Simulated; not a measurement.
# Angle-resolved view of PtSe2 on SnS2, part 2 of 2

Wanted: the spectral function of PtSe2 on SnS2 in each sheet's zone.

DFT, PBEsol, plane-wave PAW, default files, scalar-relativistic (the session's first sound run).

So far, work function, upper face (eV): step 2 (relaxation) 5.43.

### 3. Effective bands (continued)

Share of each shell in the spectrum's area (%), by photon energy:

| shell | 21.2 eV | 100 eV | 1486.7 eV | 2150 eV | 5950 eV |
| --- | --- | --- | --- | --- | --- |
| Se 4s | 0.0 | 9.5 | 7.0 | 8.1 | 14.5 |
| Se 4p | 34.7 | 8.0 | 9.8 | 9.5 | 8.8 |
| Pt 5d | 54.7 | 48.0 | 31.7 | 35.7 | 40.9 |
| S 3s | 0.0 | 4.2 | 4.3 | 4.5 | 6.0 |
| S 3p | 9.5 | 11.1 | 2.6 | 2.0 | 1.0 |
| Sn 5s | 0.0 | 0.4 | 0.9 | 1.2 | 2.7 |
| Sn 5p | 0.9 | 0.2 | 0.9 | 1.0 | 1.7 |
| Sn 4d | 0.0 | 18.3 | 42.3 | 37.4 | 23.1 |

Cross sections used, in Mb an electron:

| shell | 21.2 eV | 100 eV | 1486.7 eV | 2150 eV | 5950 eV |
| --- | --- | --- | --- | --- | --- |
| Se 4s | - | 0.065 | 0.0011 | 5.4e-4 | 6.6e-5 |
| Se 4p | 2.0 | 0.027 | 6.9e-4 | 2.9e-4 | 1.9e-5 |
| Pt 5d | 3.6 | 0.15 | 0.0022 | 0.0011 | 8.3e-5 |
| S 3s | - | 0.12 | 9.8e-4 | 4.3e-4 | 3.4e-5 |
| S 3p | 1.1 | 0.13 | 2.5e-4 | 8.0e-5 | 2.5e-6 |
| Sn 5s | 0.0091 | 0.032 | 6.1e-4 | 3.2e-4 | 4.4e-5 |
| Sn 5p | 0.64 | 0.012 | 3.7e-4 | 1.8e-4 | 1.7e-5 |
| Sn 4d | - | 0.20 | 0.0037 | 0.0013 | 5.0e-5 |

Regions along c: top from 11.5 to 22.1 Å, bottom from 0.6 to 11.5 Å.

States with weight above 0.08 nearest the zero at K of the zone, within the window kept, -5.9 to 1.9 eV (levels that the program groups as degenerate share a row):

| E (eV) | weight, total | weight, top | weight, bottom |
| --- | --- | --- | --- |
| -3.72 | 1.00 | 0.78 | 0.22 |
| -2.96 | 1.00 | 0.99 | 0.01 |
| -2.79 | 1.00 | 0.82 | 0.17 |
| -2.24 | 1.00 | 0.16 | 0.84 |
| -1.91 | 1.00 | 0.16 | 0.84 |
| -1.36 | 1.00 | 0.93 | 0.07 |
| -1.25 | 1.00 | 0.94 | 0.07 |
| 1.06 | 1.00 | 0.47 | 0.53 |
| 1.74 | 1.00 | 0.92 | 0.08 |
| 1.84 | 1.00 | 0.54 | 0.46 |

States with weight above 0.08 nearest the zero at Γ of the zone, within the window kept, -5.9 to 1.9 eV (levels that the program groups as degenerate share a row):

| E (eV) | weight, total | weight, top | weight, bottom |
| --- | --- | --- | --- |
| -5.65 | 2.00 | 2.00 | 0.00 |
| -5.40 | 1.00 | 0.76 | 0.24 |
| -3.28 | 2.00 | 2.00 | 0.00 |
| -2.44 | 1.00 | 0.27 | 0.73 |
| -2.06 | 2.00 | 0.02 | 1.98 |
| -1.66 | 2.00 | 0.02 | 1.98 |
| -1.47 | 1.00 | 0.95 | 0.05 |
| -0.59 | 1.00 | 0.61 | 0.39 |
| -0.36 | 2.00 | 1.97 | 0.03 |
| 1.24 | 1.00 | 0.16 | 0.84 |

States with weight above 0.08 nearest the zero at M of the zone, within the window kept, -5.9 to 1.9 eV (levels that the program groups as degenerate share a row):

| E (eV) | weight, total | weight, top | weight, bottom |
| --- | --- | --- | --- |
| -3.81 | 1.00 | 0.02 | 0.98 |
| -3.32 | 1.00 | 0.20 | 0.80 |
| -2.73 | 1.00 | 0.88 | 0.12 |
| -2.72 | 1.00 | 1.00 | 0.00 |
| -2.47 | 1.00 | 0.73 | 0.27 |
| -2.34 | 1.00 | 0.88 | 0.12 |
| -2.21 | 1.00 | 0.79 | 0.21 |
| -1.71 | 1.00 | 0.12 | 0.88 |
| -1.25 | 1.00 | 0.55 | 0.45 |
| 0.05 | 1.00 | 0.05 | 0.95 |

The largest force component on a free atom is 0.092 eV/Å. The relaxation held a dispersion term that this run leaves out, so the two needn't agree; the term doesn't enter the levels.

### 4. Unfolding onto the lower sheet

Input file input.yaml:

```yaml
crystal:
  lattice:
    - [3.69992344, 0.0, 0.0]
    - [-1.84996172, 3.2042276911, 0.0]
    - [0.0, 0.0, 22.6030643076]
  atoms:
    - { symbol: Se, position: [0.6666666667, 0.3333333333, 0.6770458828] }
    - { symbol: Pt, position: [0.0, 0.0, 0.6194798981] }
    - { symbol: Se, position: [0.3333333333, 0.6666666667, 0.5632493893] }
    - { symbol: S, position: [0.6666666667, 0.3333333333, 0.4530669005] }
    - { symbol: Sn, position: [0.3333333333, 0.6666666667, 0.388506935] }
    - { symbol: S, position: [0.0, 0.0, 0.3246107683] }
kpoints:
  mp_grid: { grid: [12, 12, 1] }
scf:
  occupations: { method: fermi_dirac, width: 0.02 }
  n_extra_bands: 9
hamiltonian:
  xc: pbesol
  pseudopotentials: { kind: paw }
output:
  forces: true
  write_potential: true
  volumetric_format: []
  eigenstates:
    kpoints:
      - [0.33333333, 0.33333333, 0.0]
      - [0.31666667, 0.31666667, 0.0]
      - [0.3, 0.3, 0.0]
      - [0.28333333, 0.28333333, 0.0]
      - [0.26666667, 0.26666667, 0.0]
      - [0.25, 0.25, 0.0]
      # [... 40 more points ...]
      - [0.36666667, 0.26666667, 0.0]
      - [0.35, 0.3, 0.0]
    e_range: [-6.0, 4.0]
    unfold:
      supercell_matrix: [[1, 0, 0], [0, 1, 0], [0, 0, 1]]
      layers: { axis: 3, edges: [0.024918, 0.508157, 0.976738] }
efield:
  axis: 3
  dipole_correction: true
```

On the command line:

```
$ dft run input.yaml --threads 4 --pin off --max-ram 12288MiB --backend cpu --events-out ev --progress --plain --runs-dir out
```

It took 22 s on 4 threads of Arm Neoverse V2, shared host; peak memory 0.64 GiB.

A(k,E), total over k along the path and E. Zero: top of the filled bands on the mesh.

Values in eV⁻¹, 12 rows by 16 columns, each cell a mean:
```
2.01 1.65 1.97 2.38 2.06 1.54 1.00 1.19 1.60 1.24 1.24 0.81 0.49 0.82 1.57 2.01
1.31 1.42 1.37 1.28 1.10 0.77 1.01 0.85 1.14 1.57 0.78 0.30 0.23 0.43 1.24 1.31
0.31 0.31 0.38 0.56 0.87 0.75 0.58 0.64 0.85 0.67 1.04 1.05 0.82 1.05 0.44 0.31
0.29 0.50 1.09 1.45 2.25 2.81 2.88 2.90 2.67 1.96 0.95 0.66 0.81 0.44 0.31 0.28
1.23 1.25 0.95 1.95 1.54 1.30 1.70 1.47 1.31 2.10 1.94 1.39 0.99 1.11 1.30 1.21
2.28 2.00 2.54 1.74 1.44 2.61 3.67 3.08 1.82 1.81 2.73 2.41 2.16 2.22 2.10 2.32
2.38 2.80 2.57 2.53 3.44 3.42 3.65 3.75 3.20 2.03 2.16 3.23 3.56 2.85 2.55 2.36
2.52 2.34 2.08 2.31 1.63 2.49 1.71 2.06 2.63 2.73 2.08 2.77 3.57 3.27 2.62 2.53
1.82 1.41 1.62 1.33 3.14 2.62 2.08 2.26 2.82 2.47 3.19 2.75 2.18 2.35 2.00 1.88
2.01 3.07 3.09 3.43 2.10 0.60 0.42 0.48 1.24 2.05 1.46 1.97 2.34 2.88 2.81 1.98
3.00 2.56 2.60 2.05 0.81 0.54 0.47 0.50 0.66 1.63 2.17 1.87 1.89 1.82 2.67 3.04
3.24 2.75 2.75 2.81 2.87 2.73 2.59 2.65 2.82 2.76 2.60 2.02 1.45 1.68 2.36 3.19
```
Columns: k along the path (Å⁻¹) from 0 to 2.68; rows upwards: E (eV) from -5.66 to 1.93.

A(k,E), top over k along the path and E. Zero: top of the filled bands on the mesh.

Values in eV⁻¹, 12 rows by 16 columns, each cell a mean:
```
1.43 1.19 1.41 1.67 1.30 0.73 0.27 0.42 0.87 0.82 1.03 0.68 0.39 0.69 1.28 1.45
0.68 0.66 0.61 0.61 0.56 0.30 0.27 0.27 0.55 0.67 0.31 0.15 0.12 0.16 0.43 0.67
0.19 0.18 0.24 0.41 0.65 0.53 0.39 0.43 0.62 0.40 0.23 0.16 0.13 0.16 0.17 0.18
0.21 0.39 0.93 1.23 1.97 2.37 2.41 2.42 2.32 1.68 0.69 0.22 0.16 0.16 0.20 0.20
1.04 1.03 0.75 1.70 1.31 0.95 1.10 1.01 0.99 1.78 1.55 0.89 0.51 0.67 1.00 1.01
1.58 1.27 1.67 0.95 0.41 0.81 1.18 1.07 0.48 0.53 1.49 1.27 0.94 1.38 1.45 1.62
0.87 1.46 1.34 0.76 1.04 0.95 0.57 0.71 1.16 0.81 1.04 2.13 2.57 1.51 1.07 0.84
2.02 1.71 1.21 1.09 0.77 0.73 0.92 0.83 0.72 1.09 1.31 2.07 2.84 2.63 2.06 2.02
1.47 0.87 0.61 0.70 1.59 2.09 1.90 2.00 1.87 1.34 1.43 1.15 0.78 1.30 1.33 1.51
1.49 1.97 2.12 2.08 1.33 0.46 0.33 0.37 0.86 1.22 0.94 1.21 1.39 1.67 1.87 1.47
0.98 1.29 1.56 1.22 0.63 0.44 0.38 0.40 0.53 1.14 1.52 1.51 1.55 1.28 1.37 1.03
1.99 1.56 1.87 2.44 2.62 2.47 2.32 2.39 2.57 2.46 1.92 1.29 1.04 1.13 1.31 1.95
```
Columns: k along the path (Å⁻¹) from 0 to 2.68; rows upwards: E (eV) from -5.66 to 1.93.

A(k,E), bottom over k along the path and E. Zero: top of the filled bands on the mesh.

Ten even steps from '0' (0.07 eV⁻¹) to '9' (3.58 eV⁻¹), each cell a mean:
```
110001111111111110000000000011
111122222232223221100000000011
222222211112221122200000001222
000000000000000001221000012100
000000000000000000023211121000
000000000100000100001233210000
000000000011111000000011000000
000000000001110000000000000000
000000000001110000001111111000
000011001123332222111222211000
222333234578985434444333321222
444333467768997543443332344554
322233454478678842111122222223
111222421362224574211111111111
000013212520002336532222211100
000131115300000222455443322100
112321244000000031123444322111
012222341000000012101111232210
233332310000000001210001123332
753223100000000000121000002457
543332100000000000121000001245
222211000000000000012211122322
```
Columns: k along the path (Å⁻¹) from 0 to 2.68; rows upwards: E (eV) from -5.66 to 1.93.

Peaks of A(k,E) at the labelled points: for each region the eleven nearest the zero at most, each over 6 % of that point's highest, and the highest may be left out; weight and spread sum the levels within three half widths or 0.3 eV, so near peaks share levels. Peaks of the spectral function, the first 40 of 59 rows:

| point | weight on | E (eV) | A (1/eV) | weight near the peak | rms spread of levels (eV) |
| --- | --- | --- | --- | --- | --- |
| K | total | -5.4 | 3.244 | 6 | 0.391 |
| K | total | -4.94 | 4.729 | 4 | 0.215 |
| K | total | -3.78 | 3.275 | 2 | 0.068 |
| K | total | -2.86 | 3.181 | 2 | 0.085 |
| K | total | -2.22 | 2.58 | 3 | 0.361 |
| K | total | -1.92 | 2.567 | 3 | 0.364 |
| K | total | -1.3 | 3.305 | 2 | 0.055 |
| K | total | 1.08 | 1.878 | 1 | 0 |
| K | total | 1.78 | 3.161 | 2 | 0.048 |
| K | top | -5.44 | 2.431 | 2.981 | 0.283 |
| K | top | -4.94 | 1.243 | 1.487 | 0.24 |
| K | top | -3.8 | 2.79 | 1.781 | 0.067 |
| K | top | -2.9 | 2.706 | 1.82 | 0.085 |
| K | top | -1.3 | 2.884 | 1.863 | 0.055 |
| K | top | 1.08 | 0.964 | 0.472 | 0 |
| K | top | 1.78 | 2.285 | 1.457 | 0.046 |
| K | bottom | -4.94 | 3.486 | 2.513 | 0.094 |
| K | bottom | -3.72 | 0.517 | 0.219 | 0.014 |
| K | bottom | -2.22 | 1.788 | 1.853 | 0.261 |
| K | bottom | -1.94 | 1.775 | 1.749 | 0.216 |
| K | bottom | 1.06 | 0.915 | 0.528 | 0 |
| K | bottom | 1.82 | 0.909 | 0.543 | 0.034 |
| Γ | total | -5.62 | 3.879 | 3 | 0.12 |
| Γ | total | -3.28 | 3.49 | 2 | 0 |
| Γ | total | -2.04 | 4.524 | 6 | 0.328 |
| Γ | total | -1.64 | 4.941 | 5 | 0.239 |
| Γ | total | -0.38 | 4.177 | 3 | 0.108 |
| Γ | total | 1.24 | 1.859 | 1 | 0 |
| Γ | top | -5.64 | 3.695 | 2.76 | 0.114 |
| Γ | top | -3.28 | 3.281 | 1.999 | 0 |
| Γ | top | -2.44 | 0.739 | 0.296 | 0.101 |
| Γ | top | -1.46 | 1.753 | 0.991 | 0.092 |
| Γ | top | -0.38 | 3.656 | 2.581 | 0.098 |
| Γ | top | 1.24 | 0.393 | 0.161 | 0 |
| Γ | bottom | -5.4 | 0.41 | 0.24 | 0.021 |
| Γ | bottom | -2.04 | 4.07 | 4.736 | 0.281 |
| Γ | bottom | -1.68 | 3.958 | 4.009 | 0.203 |
| Γ | bottom | -0.6 | 0.847 | 0.419 | 0.063 |
| Γ | bottom | 1.24 | 1.466 | 0.839 | 0 |
| M | total | -4.4 | 3.206 | 3 | 0.291 |

From the Fermi level. Planar mean, electrostatic potential against z:

| z (Å) | planar mean, electrostatic potential (eV) |
| --- | --- |
| 0.0 | 5.40 |
| 0.5 | 5.39 |
| 1.0 | 5.37 |
| 1.5 | 5.37 |
| 2.0 | 5.37 |
| 2.5 | 5.37 |
| 3.0 | 5.37 |
| 3.5 | 5.37 |
| 4.0 | 5.37 |
| 4.5 | 5.36 |
| 5.0 | 5.34 |
| 5.5 | 5.24 |
| 6.0 | 4.75 |
| 6.5 | 2.45 |
| 7.0 | -3.72 |
| 7.5 | -6.05 |
| 8.0 | -5.95 |
| 8.5 | -3.26 |
| 9.0 | -2.84 |
| 9.5 | -5.65 |
| 10.0 | -6.13 |
| 10.5 | -4.40 |
| 11.0 | 1.36 |
| 11.5 | 3.46 |
| 12.0 | 0.0818 |
| 12.5 | -2.84 |
| 13.0 | -4.69 |
| 13.5 | -10.2 |
| 14.0 | -13.0 |
| 14.5 | -9.95 |
| 15.0 | -4.62 |
| 15.5 | -2.80 |
| 16.0 | -0.0519 |
| 16.5 | 4.11 |
| 17.0 | 5.12 |
| 17.5 | 5.36 |
| 18.0 | 5.41 |
| 18.5 | 5.42 |
| 19.0 | 5.43 |
| 19.5 | 5.43 |
| 20.0 | 5.43 |
| 20.5 | 5.43 |
| 21.0 | 5.43 |
| 21.5 | 5.43 |
| 22.0 | 5.41 |

Regions along c: top from 11.5 to 22.1 Å, bottom from 0.6 to 11.5 Å.

States with weight above 0.08 nearest the zero at K of the zone, within the window kept, -5.9 to 1.9 eV (levels that the program groups as degenerate share a row):

(Unchanged from step 3.)

States with weight above 0.08 nearest the zero at Γ of the zone, within the window kept, -5.9 to 1.9 eV (levels that the program groups as degenerate share a row):

(Unchanged from step 3.)

States with weight above 0.08 nearest the zero at M of the zone, within the window kept, -5.9 to 1.9 eV (levels that the program groups as degenerate share a row):

(Unchanged from step 3.)

The largest force component on a free atom is 0.092 eV/Å. The relaxation held a dispersion term that this run leaves out, so the two needn't agree; the term doesn't enter the levels.

### 5. With spin–orbit coupling

This step: DFT, PBEsol, plane-wave PAW, default files, with spin-orbit coupling.

Spin–orbit coupling splits and shifts levels of heavy atoms, so the bands are solved again with spinors.

input.yaml, the sections that differ from step 4:

```yaml
kpoints:
  mp_grid: { grid: [12, 12, 1] }
  band_path:
    path:
      - [0.3333333333333, 0.3333333333333, 0.0]
      - [0.0, 0.0, 0.0]
      - [0.5, 0.0, 0.0]
      - [0.3333333333333, 0.3333333333333, 0.0]
    npoints: 20
scf:
  occupations: { method: fermi_dirac, width: 0.02 }
  n_extra_bands: 18
hamiltonian:
  xc: pbesol
  pseudopotentials: { kind: paw_fr }
output:
  forces: true
  write_potential: true
  volumetric_format: []
  fatbands: true
magnetization:
  noncollinear: true
  spin_orbit: true
# crystal, efield: as in step 4
```

Run time: 3.6 min. Hardware: 4 threads; peak memory 2.3 GiB.

This step gave:

```yaml
free_energy: -30990.4807 eV
energy_at_zero_smearing: -30990.4797 eV
smearing_term_ts: 0.001866 eV
fermi_energy: 2.037 eV
work_function_upper_face: 5.341 eV
work_function_lower_face: 5.351 eV
```

The electronic bands at the labelled points (eV, zero at the Fermi level; # counts the bands kept):

| point | #19 | #20 | #21 | #22 | #23 | #24 | #25 | #26 |
| --- | --- | --- | --- | --- | --- | --- | --- | --- |
| K | -1.54 | -1.43 | -1.35 | -1.27 | 0.96 | 1.01 | 1.63 | 1.64 |
| halfway | -1.08 | -0.99 | -0.34 | -0.18 | 1.14 | 1.16 | 1.51 | 1.54 |
| Γ | -0.53 | -0.53 | -0.27 | -0.27 | 1.17 | 1.17 | 2.04 | 2.04 |
| halfway | -0.84 | -0.76 | -0.36 | -0.32 | 0.88 | 0.89 | 1.28 | 1.30 |
| M | -1.78 | -1.78 | -1.32 | -1.32 | -0.01 | -0.01 | 2.07 | 2.07 |
| halfway | -1.64 | -1.54 | -1.26 | -1.12 | 0.74 | 0.76 | 1.60 | 1.64 |
| K | -1.54 | -1.43 | -1.35 | -1.27 | 0.96 | 1.01 | 1.63 | 1.64 |

Of the projections kept (upper, lower, not projected), the largest for each band there; the rest of the weight can lie on other orbitals:

| point | #19 | #20 | #21 | #22 | #23 | #24 | #25 | #26 |
| --- | --- | --- | --- | --- | --- | --- | --- | --- |
| K | upper 0.94 | upper 0.92 | upper 0.95 | upper 0.92 | upper 0.50 | upper 0.51 | upper 0.90 | upper 0.90 |
| Γ | upper 0.78 | upper 0.78 | upper 0.98 | upper 0.98 | lower 0.82 | lower 0.82 | lower 0.84 | lower 0.84 |
| M | lower 0.91 | lower 0.91 | upper 0.53 | upper 0.53 | lower 0.88 | lower 0.88 | upper 0.93 | upper 0.93 |
| K | upper 0.94 | upper 0.92 | upper 0.95 | upper 0.92 | upper 0.50 | upper 0.51 | upper 0.90 | upper 0.90 |

Side by side:

| quantity | this run | base run | difference |
| --- | --- | --- | --- |
| work function, upper face (eV) | 5.341 | 5.4272 | -0.0862 |
| work function, lower face (eV) | 5.3511 | 5.3702 | -0.0191 |

One result that differs is the work function, upper face, 5.34 eV against 5.43 eV.

### 6. Density and potential on the grid

This step: DFT, PBEsol, plane-wave PAW, default files, scalar-relativistic.

The density, the localisation function and the potential are written on the grid, to look at the bonding.

input.yaml, the sections that differ from step 5:

```yaml
kpoints:
  mp_grid: { grid: [12, 12, 1] }
scf:
  occupations: { method: fermi_dirac, width: 0.02 }
  n_extra_bands: 8
hamiltonian:
  xc: pbesol
  pseudopotentials: { kind: paw }
output:
  forces: true
  write_density: true
  write_potential: true
  elf: true
  volumetric_format: npy
# crystal, efield: as in step 5
# magnetization: removed
```

It took 8 s on 4 threads; peak memory 0.55 GiB; 31 s of CPU time.

This step gave:

| Item | Value |
| --- | --- |
| free energy | -30954.1287 eV |
| energy at zero smearing | -30954.1279 eV |
| smearing term TS | 0.001556 eV |
| Fermi energy | 1.979 eV |
| work function, upper face | 5.427 eV |
| work function, lower face | 5.370 eV |

ELF in the ca plane at fractional y = 0.000, with atoms of Pt and S within 0.2 Å of it. It is the smooth field of the valence electrons, not physical close to the nuclei.

Ten even steps from '0' (0.00) to '9' (0.92), each cell a mean:
```
00000000000001358997248731000000001246776431
00000000000000247899888631111100002234564332
00000000000000024678886422344420024443333344
00000000000000001234443222467741145654223566
00000000000000000000112223578852146654213567
00000000000000000011222223578751146654223566
00000000000000012466765322356531135553223455
00000000000000136899888521123210012333443333
00000000000001258998678731000000001235675322
00000000000001368996028741000000001347777531
```
Columns run along c (16.0 Å, from fractional 0.00 to 0.71 of the cell), rows up along a (3.7 Å). Atoms in or near the plane, at fractional coordinates: Pt at (0.62, 0.00), S at (0.32, 0.00).

Valence density in the ca plane at fractional y = 0.000, with atoms of Pt and S within 0.2 Å of it. It is the smooth field of the valence electrons, not physical close to the nuclei.

Ten steps, logarithmic in the rise over the least value, from '0' (0 e/Å³) to '9' (11 e/Å³), each cell a mean:
```
00000000000000001245444321000000001257998531
00000000000000000234444321111000001235776421
00000000000000000123333222222110011233443322
00000000000000000011222222232211112232222222
00000000000000000000112233333321122332222232
00000000000000000001112223333221122332222232
00000000000000000012222222222211112233333322
00000000000000000124443221111100011234665321
00000000000000001245454321000000001247897521
00000000000000001344244321000000001258998631
```
Columns run along c (16.0 Å, from fractional 0.00 to 0.71 of the cell), rows up along a (3.7 Å). Atoms in or near the plane, at fractional coordinates: Pt at (0.62, 0.00), S at (0.32, 0.00).

Electrostatic potential energy in the ca plane at fractional y = 0.000, with atoms of Pt and S within 0.2 Å of it. With pseudopotentials it is smooth inside the atoms' cores, unlike the true potential.

Ten even steps from '0' (-39 eV) to '9' (7 eV), each cell a mean:
```
99961102799999999999960000389999999999999999
99984236889999999999984001689999999999999999
99998778888899999999987667889999999999999999
99999988777888899998888888888999999999999999
99999998766788899998788999878899999999999999
99999998767788899998888999888899999999999999
99999888878888999999888888888999999999999999
99987557888999999999986324789999999999999999
99972004899999999999971000489999999999999999
99950211799999999999960000289999999999999999
```
Columns run along c (16.0 Å, from fractional 0.24 to 0.95 of the cell; values clipped at the 3rd and 97th percentile), rows up along a (3.7 Å). Atoms in or near the plane, at fractional coordinates: Pt at (0.62, 0.00), S at (0.32, 0.00).

### 7. Outcome

| Property | Result |
| --- | --- |
| least gap of the main run, on its meshes and path | under 0.05 eV or none |
| work function, upper face | 5.43 eV |
| strongest listed peak within 13 eV of the zero, at 1486.7 eV | 2.7 eV binding, mostly Pt 5d |
| strongest listed peak within 13 eV of the zero, at 21.2 eV | 2.7 eV binding, mostly Pt 5d |
| Pt 5d centre of the filled part | -3.90 eV (8.7 states an atom) |

In words: PtSe2 on SnS2 has no clear gap on its mesh. At 21.2 eV the valence spectrum has its highest listed peaks within 10.8 eV at 2.2 eV (mixed, Pt 5d leading), 2.7 eV (Pt 5d), 3.5 eV (Pt 5d), 4.0 eV (Pt 5d) and 5.3 eV (Pt 5d). At 1486.7 eV the valence spectrum has its highest listed peaks within 13 eV at 2.7 eV (Pt 5d), 3.5 eV (Pt 5d), 4.0 eV (Pt 5d), 5.3 eV (Pt 5d) and 12.8 eV (Se 4s), and the deeper Sn 4d line at 22.1 eV is higher still (without the spin–orbit splitting that a measurement shows). The shell named is the one with most of the intensity, cross sections included, not always the one with most states there. With unfolded onto the lower sheet's zone, the work function stays within 0.02 eV. With spin-orbit coupling on, the work function moves from 5.43 to 5.34 eV. The run has no spin polarisation and ends without a clear gap; magnetic or distorted states weren't searched for. The k-mesh shows a small opening between filled and empty bands, but along the path they come within 0.05 eV of each other or close in steeply between the sampled points, which is below what this mesh and smearing resolve, so no gap is quoted; energies count from the top of the filled bands on the mesh, a little under the Fermi level. Semilocal functionals put filled localised shells such as Sn 4d too near the top of the filled states. Small or evenly spaced maxima in the DOS and spectra can be ripples of the k-mesh or the slab's few quantum-well levels. Each sheet is strained by 0.65 % to share the cell, which shifts its band edges from those of the free sheet.

[Logs are printed without paths, hosts, clocks, repeated set-up lines and the standing remarks that a program may print on its own settings, such as how far it seeks lower states.]

[Hosts, paths, dates, database ids (printed as entryN), source tags and the programs' standing remarks are cut or masked in the printed files.]

[Maps of the electrostatic potential energy from the program leave out the sawtooth potential of an applied field or a dipole correction, so their vacuum need not be flat; work functions include it.]
